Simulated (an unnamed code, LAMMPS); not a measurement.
# A frame of liquid CsBr from 1100 K, run at 600 K (78 atoms): a short ab initio trajectory, part 2 of 2

Aim: follow a frame of liquid CsBr from 1100 K, run at 600 K (78 atoms) for a short time with forces from DFT, then look at structure and electrons in the last frame.

unnamed code; Kohn-Sham DFT, PBE, PAW (set soft_2), plane waves.

The cell: 39 Cs and 39 Br. The starting topology of bonds comes from the classical model. The cell was made at 1100 K but the dynamics is set to 600 K: the trajectory isn't one at 1100 K. The ion parameters were fitted for water, not for melts. Sampling is at Γ alone, for a cell whose shortest periodic width is 17 Å.

So far. Step 3 (Dynamics started at 600 K): Mean square displacement from the first frame to the last: Cs 0.063 Å², Br 0.15 Å².

## (3) Dynamics started at 600 K (continued)

Table of mean square displacement by time lag:

| time lag (fs) | Br (Å²) | Cs (Å²) |
| --- | --- | --- |
| 2.0 | 9.5e-5 | 4.6e-5 |
| 4.0 | 3.8e-4 | 1.8e-4 |
| 6.0 | 8.5e-4 | 4.1e-4 |
| 8.0 | 0.00150 | 7.2e-4 |
| 10.0 | 0.00234 | 0.00111 |
| 12.0 | 0.00336 | 0.00159 |
| 14.0 | 0.00455 | 0.00215 |
| 16.0 | 0.00593 | 0.00280 |
| 18.0 | 0.00747 | 0.00352 |
| 20.0 | 0.00918 | 0.00431 |
| 22.0 | 0.0111 | 0.00518 |
| 24.0 | 0.0131 | 0.00613 |
| 26.0 | 0.0153 | 0.00714 |
| 28.0 | 0.0177 | 0.00821 |
| 30.0 | 0.0202 | 0.00936 |
| 32.0 | 0.0228 | 0.0106 |
| 34.0 | 0.0256 | 0.0118 |
| 36.0 | 0.0285 | 0.0131 |
| 38.0 | 0.0316 | 0.0145 |
| 40.0 | 0.0347 | 0.0159 |
| 42.0 | 0.0380 | 0.0174 |
| 44.0 | 0.0415 | 0.0189 |
| 46.0 | 0.0450 | 0.0205 |

Over the second half of 92 fs the temperature averages 723 K with swings of 19 K r.m.s. From first frame to last Br has the largest mean square displacement, 0.15 Å² at the end; the farthest move is 0.68 Å. The mean temperature of 723 K lies well off the 600 K of the input, so the thermostat hasn't yet brought the run to equilibrium. The run spans 0.09 ps, too short for its means to be equilibrium values.

## (4) Structure statistics late in the run

The g(r) is a mean over the second half; what follows it is taken at the last frame.

Density 2.90 g/cm³, 61.02 Å³ an atom.

Mean of 13 frames. g(r), total and by pair (bins of 0.1 Å):

| r (Å) | total | Br-Br | Br-Cs | Cs-Cs |
| --- | --- | --- | --- | --- |
| 2.95 | 0.01 | 0.00 | 0.02 | 0.00 |
| 3.05 | 0.16 | 0.00 | 0.33 | 0.00 |
| 3.15 | 0.84 | 0.00 | 1.69 | 0.00 |
| 3.25 | 1.99 | 0.00 | 3.99 | 0.00 |
| 3.35 | 3.32 | 0.00 | 6.63 | 0.00 |
| 3.45 | 2.92 | 0.00 | 5.84 | 0.00 |
| 3.55 | 1.72 | 0.00 | 3.43 | 0.00 |
| 3.65 | 1.08 | 0.00 | 2.16 | 0.00 |
| 3.75 | 1.43 | 0.35 | 2.49 | 0.38 |
| 3.85 | 1.11 | 0.31 | 1.89 | 0.34 |
| 3.95 | 0.76 | 0.59 | 0.88 | 0.69 |
| 4.05 | 0.81 | 0.87 | 0.92 | 0.53 |
| 4.15 | 0.98 | 0.58 | 1.38 | 0.57 |
| 4.25 | 0.73 | 0.59 | 0.90 | 0.53 |
| 4.35 | 0.69 | 0.77 | 0.83 | 0.34 |
| 4.45 | 0.84 | 0.95 | 0.38 | 1.67 |
| 4.55 | 0.76 | 1.05 | 0.33 | 1.33 |
| 4.65 | 0.93 | 1.49 | 0.64 | 0.95 |
| 4.75 | 0.96 | 1.63 | 0.34 | 1.54 |
| 4.85 | 1.27 | 2.31 | 0.53 | 1.73 |
| 4.95 | 0.94 | 1.14 | 0.52 | 1.55 |
| 5.05 | 1.05 | 0.92 | 0.53 | 2.23 |
| 5.15 | 0.93 | 1.83 | 0.27 | 1.36 |
| 5.25 | 1.17 | 1.69 | 0.47 | 2.06 |
| 5.35 | 1.19 | 1.97 | 0.52 | 1.77 |
| 5.45 | 0.89 | 0.99 | 0.47 | 1.61 |
| 5.55 | 0.87 | 1.25 | 0.52 | 1.21 |
| 5.65 | 0.58 | 1.01 | 0.16 | 0.99 |
| 5.75 | 1.24 | 1.72 | 0.61 | 2.00 |
| 5.85 | 1.31 | 2.29 | 0.69 | 1.57 |
| 5.95 | 1.07 | 1.81 | 0.76 | 0.95 |
| 6.05 | 0.98 | 1.08 | 0.83 | 1.20 |
| 6.15 | 1.08 | 1.25 | 0.83 | 1.43 |
| 6.25 | 1.07 | 1.05 | 0.76 | 1.71 |
| 6.35 | 0.82 | 1.14 | 0.60 | 0.93 |
| 6.45 | 1.24 | 1.80 | 1.06 | 1.05 |
| 6.55 | 0.96 | 1.06 | 0.87 | 1.06 |
| 6.65 | 1.15 | 1.09 | 1.18 | 1.16 |
| 6.75 | 0.82 | 0.71 | 1.03 | 0.51 |
| 6.85 | 0.91 | 0.86 | 1.03 | 0.73 |
| 6.95 | 0.85 | 0.46 | 1.19 | 0.58 |
| 7.05 | 0.87 | 0.66 | 1.13 | 0.56 |
| 7.15 | 1.12 | 0.75 | 1.47 | 0.79 |
| 7.25 | 0.90 | 0.79 | 1.09 | 0.63 |

Bonds by pair of elements; cutoffs follow the first minimum of g(r), held within bounds set by covalent radii, and pairs that aren't listed don't count as bonded:

| pair A-B | cutoff (Å) | bonds | mean length (Å) | spread (Å) | shortest (Å) | B about A | A about B |
| --- | --- | --- | --- | --- | --- | --- | --- |
| Br-Cs | 4.03 | 144 | 3.51 | 0.205 | 3.06 | 3.69 | 3.69 |

The cutoff for Br-Cs falls short of the minimum of g(r), so counts run low and odd coordinations can be artefacts.

How many atoms have how many bonded neighbours:

| element | mean | 2 | 3 | 4 | 5 | 6 |
| --- | --- | --- | --- | --- | --- | --- |
| Br | 3.69 | 2 | 15 | 15 | 7 | 0 |
| Cs | 3.69 | 3 | 10 | 23 | 2 | 1 |

Bond angles (no mean is given where the spread exceeds 20°):

| angle | count | mean (°) | spread (°) |
| --- | --- | --- | --- |
| Cs-Br-Cs | 207 | - | - |
| Br-Cs-Br | 206 | - | - |

Bond length by coordination (bonds to H left out):

| element | coordination | atoms | mean bond length (Å) |
| --- | --- | --- | --- |
| Br | 2 | 2 | 3.56 |
| Br | 3 | 15 | 3.52 |
| Br | 4 | 15 | 3.48 |
| Br | 5 | 7 | 3.55 |
| Cs | 2 | 3 | 3.50 |
| Cs | 3 | 10 | 3.47 |
| Cs | 4 | 23 | 3.51 |
| Cs | 5 | 2 | 3.55 |
| Cs | 6 | 1 | 3.67 |

For some of the pairs, g(r) has its first main peak near 3.4 Å (Br-Cs).

## (5) Single point at the last frame

The last frame is solved again with fuller output, to read the electronic structure of a thermally displaced geometry.

The input, input.yaml:

```yaml
crystal:
  lattice:
    - [16.82128, 0.0, 0.0]
    - [0.0, 16.82128, 0.0]
    - [0.0, 0.0, 16.82128]
  atoms:
    - { symbol: Cs, position: [0.45238, 0.70825, 0.12426] }
    - { symbol: Cs, position: [0.08555, 0.16138, 0.61737] }
    - { symbol: Cs, position: [0.42642, 0.48577, 0.2917] }
    - { symbol: Cs, position: [0.51745, 0.03001, 0.11504] }
    - { symbol: Cs, position: [0.53215, 0.71957, 0.8157] }
    - { symbol: Cs, position: [0.1782, 0.36205, 0.53983] }
    - { symbol: Cs, position: [0.56793, 0.99754, 0.52389] }
    - { symbol: Cs, position: [0.4789, 0.28632, 0.5826] }
    - { symbol: Cs, position: [0.5498, 0.95473, 0.78973] }
    - { symbol: Cs, position: [0.00981, 0.92039, 0.49697] }
    - { symbol: Cs, position: [0.28625, 0.95518, 0.61461] }
    - { symbol: Cs, position: [0.74454, 0.54832, 0.22657] }
    - { symbol: Cs, position: [0.76913, 0.15263, 0.6512] }
    - { symbol: Cs, position: [0.80423, 0.12046, 0.33747] }
    - { symbol: Cs, position: [0.58183, 0.23123, 0.30143] }
    - { symbol: Cs, position: [0.90907, 0.42067, 0.39274] }
    - { symbol: Cs, position: [0.78714, 0.71555, 0.9638] }
    - { symbol: Cs, position: [0.12047, 0.56815, 0.15334] }
    - { symbol: Cs, position: [0.50682, 0.77922, 0.38684] }
    - { symbol: Cs, position: [0.50781, 0.40387, 0.01577] }
    - { symbol: Cs, position: [0.81739, 0.82775, 0.69629] }
    - { symbol: Cs, position: [0.03514, 0.6837, 0.85809] }
    - { symbol: Cs, position: [0.7811, 0.21906, 0.08986] }
    - { symbol: Cs, position: [0.91706, 0.56142, 0.67751] }
    - { symbol: Cs, position: [0.96669, 0.01983, 0.85281] }
    - { symbol: Cs, position: [0.27257, 0.87943, 0.97708] }
    - { symbol: Cs, position: [0.25734, 0.46161, 0.94073] }
    - { symbol: Cs, position: [0.01856, 0.03555, 0.17314] }
    - { symbol: Cs, position: [0.63137, 0.58113, 0.55563] }
    - { symbol: Cs, position: [0.32847, 0.1111, 0.31283] }
    - { symbol: Cs, position: [0.66879, 0.47833, 0.83013] }
    - { symbol: Cs, position: [0.23962, 0.10222, 0.91181] }
    - { symbol: Cs, position: [0.2507, 0.30764, 0.14477] }
    - { symbol: Cs, position: [0.80586, 0.76635, 0.36224] }
    - { symbol: Cs, position: [0.0019, 0.66588, 0.41628] }
    - { symbol: Cs, position: [0.30515, 0.58802, 0.64306] }
    - { symbol: Cs, position: [0.78069, 0.94629, 0.01164] }
    - { symbol: Cs, position: [0.98101, 0.35581, 0.88357] }
    - { symbol: Cs, position: [0.5092, 0.21559, 0.81363] }
    - { symbol: Br, position: [0.70172, 0.04788, 0.18617] }
    - { symbol: Br, position: [0.98401, 0.32738, 0.68403] }
    - { symbol: Br, position: [0.1099, 0.54339, 0.618] }
    - { symbol: Br, position: [0.41621, 0.5265, 0.8174] }
    - { symbol: Br, position: [0.54686, 0.59368, 0.00353] }
    - { symbol: Br, position: [0.92654, 0.01087, 0.64996] }
    - { symbol: Br, position: [0.22996, 0.02895, 0.14658] }
    - { symbol: Br, position: [0.40241, 0.2926, 0.38876] }
    - { symbol: Br, position: [0.66878, 0.16899, 0.4833] }
    - { symbol: Br, position: [0.92369, 0.84272, 0.92549] }
    - { symbol: Br, position: [0.15209, 0.9519, 0.81477] }
    - { symbol: Br, position: [0.45447, 0.95818, 0.30745] }
    - { symbol: Br, position: [0.42012, 0.78671, 0.66069] }
    - { symbol: Br, position: [0.95062, 0.7527, 0.56788] }
    - { symbol: Br, position: [0.70572, 0.85642, 0.85885] }
    - { symbol: Br, position: [0.0244, 0.23876, 0.45998] }
    - { symbol: Br, position: [0.08456, 0.37344, 0.0548] }
    - { symbol: Br, position: [0.35974, 0.27951, 0.93831] }
    - { symbol: Br, position: [0.7125, 0.36174, 0.96974] }
    - { symbol: Br, position: [0.92485, 0.11872, 0.01216] }
    - { symbol: Br, position: [0.47119, 0.89424, 0.94701] }
    - { symbol: Br, position: [0.81128, 0.74691, 0.16551] }
    - { symbol: Br, position: [0.78809, 0.58648, 0.41425] }
    - { symbol: Br, position: [0.68566, 0.85172, 0.517] }
    - { symbol: Br, position: [0.46086, 0.24829, 0.13729] }
    - { symbol: Br, position: [0.77046, 0.31969, 0.26123] }
    - { symbol: Br, position: [0.31693, 0.50037, 0.12805] }
    - { symbol: Br, position: [0.88324, 0.54099, 0.89519] }
    - { symbol: Br, position: [0.70666, 0.65472, 0.73719] }
    - { symbol: Br, position: [0.97759, 0.85958, 0.30271] }
    - { symbol: Br, position: [0.27558, 0.19435, 0.71029] }
    - { symbol: Br, position: [0.45212, 0.58866, 0.49108] }
    - { symbol: Br, position: [0.47907, 0.08916, 0.66857] }
    - { symbol: Br, position: [0.18229, 0.00676, 0.44488] }
    - { symbol: Br, position: [0.67637, 0.08919, 0.86466] }
    - { symbol: Br, position: [0.1863, 0.69797, 0.98115] }
    - { symbol: Br, position: [0.09616, 0.49703, 0.35941] }
    - { symbol: Br, position: [0.65702, 0.34826, 0.66574] }
    - { symbol: Br, position: [0.57175, 0.62612, 0.27625] }
kpoints:
  mp_grid: { grid: [1, 1, 1] }
hamiltonian:
  xc: pbe
scf:
  occupations: { method: gaussian, width: 0.05 }
output:
  forces: true
  stress: true
  populations: true
  dos:
    method: { smearing: { sigma: 0.08 } }
    de: 0.1
    projected: { site_lists: { Br: [Br], Cs: [Cs] } }
  eigenvalues: true
  write_density: true
  write_potential: true
  volumetric_format: npy
```

Started as:

```console
> dft run input.yaml --threads 4 --pin off --max-ram 8192MiB --backend cpu --events-out ev --progress --plain --runs-dir out
```

Numbers of over 12 decimals in the logs are rounded to 6 here.

The program printed:

```text
Engine: dft, x86_64-unknown-linux-gnu
Pseudopotentials: kind: paw
Pseudopotential: Cs, paw, valence charge 9, recommended cutoff 420 eV (normal), Cs.paw
Pseudopotential: Br, paw, valence charge 7, recommended cutoff 420 eV (normal), Br.paw
Functional definition: PBE
  parameter kappa = 0.804
  parameter beta = 0.066725
  exchange = pbe_x(kappa = kappa, mu = beta*pi^2/3)
  correlation = pbe_c(beta = beta)
Crystal: 78 atoms, lattice volume = 4759.673 Å³
Basis set: ecut = 420 eV, 93165 PW (Γ), exchange–correlation on 240×240×240 points (8 copies of the dense FFT grid, shifted against one another)
Bands: 390, of which v1, the nominal top of the filled ones, is band 312 counted from 1 (311 counted from 0)
Symmetry: 1 space group operations
Space group: P1 (ITA 1), of the structure as read, at distance tolerance 1.7e-4 Å
k-points: 1
Non-local potential: Cs, projectors of the file, l = 0: 3, l = 1: 2, l = 2: 2, l = 3: 2
Non-local potential: Br, projectors of the file, l = 0: 2, l = 1: 2, l = 2: 2
PAW form: soft (Blöchl's): semilocal exchange-correlation on the pseudo side does not see the compensation charge
PAW one-centre angular grid: Cs, 194 points (default); XC on 64 Gauss nodes
PAW one-centre angular grid: Br, 110 points (default); XC on 64 Gauss nodes
Initial density: superposition of atomic densities (neutral atoms: chi_scale 0, normalization atom), corrected by the library's trained network
Initial wavefunctions: pseudopotential atomic-orbital guess
Functional: x = pbe(κ = 0.804, μ = 0.219515), c = pbe(β = 0.066725)
SCF iter   1: F=—  HF=-329829.175560 eV  |F-HF|=—  |Δ(HF+E_count)|=         —  Δρ=7.84e-4  dr2=1.38e-1  ethr=1.77e-3  ⟨swp⟩=9.0  Hψ=2039  notcnv=0  defer=40
preconditioner: auto → Resta (q_TF=auto, 1.945 Å⁻¹)  ε∞=2.5  [insulator: Δε(μ)=3.001 eV  Ē_g=10.281 eV  σ=0.050 eV  W_gap=1.00  n_scr=618 (ndim 8)  ℏωp=12.6 eV  f_vac=0.251  D(μ)=0.00/eV (n_scr^D=0)  ε∞_Penn≈2.5]
SCF iter   2: F=—  HF=-329829.121536 eV  |F-HF|=—  |Δ(HF+E_count)|=   5.40e-2  Δρ=3.61e-4  dr2=3.01e-2  ethr=2.22e-5  ⟨swp⟩=2.0  Hψ=729  notcnv=0  defer=71
```

Elapsed: 73 s, on 4 threads of Intel Xeon Platinum 8488C (Sapphire Rapids), shared host; peak memory 5 GiB.

The run was cut off at its time limit.

The session had allowed this step about 73 s.

Runs without a result: single point at the last frame (cut at the time limit).

## (6) What came out

```yaml
mean_temperature_second_half: 722.7 K
temperature_swing_second_half: 19.08 K
mean_pressure_second_half: 0.8786 GPa
wall_time_of_the_2_dft_runs: 43 min
```

Over the second half of 92 fs the temperature averages 723 K with swings of 19 K r.m.s. The mean temperature of 723 K lies well off the 600 K of the input, so the thermostat hasn't yet brought the run to equilibrium. The run spans 0.09 ps, too short for its means to be equilibrium values.

What to keep in mind: The pressure of a single frame lacks the kinetic term.

[Logs are printed without paths, hosts, clocks, repeated set-up lines and the standing remarks that a program may print on its own settings, such as how far it seeks lower states.]

[Hosts, paths, dates, database ids (printed as entryN), source tags and the programs' standing remarks are cut or masked in the printed files.]
